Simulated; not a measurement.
# Calculated records

**Phonons of LiTa in the B2 ordering**

The structure is cubic, space group Pm-3m (No. 221). The conventional cell has a = 3.113 Å, b = 3.113 Å, c = 3.113 Å, α = 90.00°, β = 90.00°, γ = 90.00°. Nearest to Li lie 8 Ta at 2.70 Å. Nearest to Ta lie 8 Li at 2.70 Å. Farther neighbours are not listed.

```xyz
2
Lattice="3.1129 0.0000 0.0000 0.0000 3.1129 0.0000 0.0000 0.0000 3.1129" Properties=species:S:1:pos:R:3 pbc="T T T"
Li    0.0000    0.0000    0.0000
Ta    1.5564    1.5564    1.5564
```

```yaml
method: DFT PBE, scalar-relativistic, plane waves, PAW
program: unnamed code
settings_of_one_run: cutoff 420 eV, 8×8×8 k-mesh, Methfessel-Paxton occupations, smearing width 0.2 eV, 2×2×2 q-mesh
cost: 6 runs, 24 s in all on 4 threads of Intel Xeon Platinum 8559C (Emerald Rapids), shared host (the runs of this entry)
notes: The structure was built from a prototype and need not be the compound’s stable phase. The program’s warnings: vibrations at or below zero. No spin–orbit coupling, which matters for Ta. The structure is a hand-built model. The structure was built by hand as an ordered model, and its stability against other phases was not tested.
phonon_run_of_the_rows_without_a_label_of_their_own: PBE, q 2×2×2, k 8×8×8
softest_mode_on_the_q_mesh: -30.8 cm⁻¹ at q = (0, 0.5, 0.5)
highest_frequency_solved_or_plainly_interpolated: 508 cm⁻¹
```

The lattice is dynamically unstable at this level: a mode at q = (0, 0.5, 0.5) is imaginary, 30.8i cm⁻¹, so no harmonic coupling constant or resistivity is defined for this structure. These meshes are coarse, and single modes of a metal can move by tens of cm⁻¹ with the k mesh. The mode is weak and these meshes are coarse, so a denser k mesh or another smearing could remove it. Spin–orbit coupling, left out here, matters for Ta.

[Logs are printed without paths, hosts, clocks, repeated set-up lines and the standing remarks that a program may print on its own settings, such as how far it seeks lower states.]

[Hosts, paths, dates, database ids (printed as entryN), source tags and the programs' standing remarks are cut or masked in the printed files.]
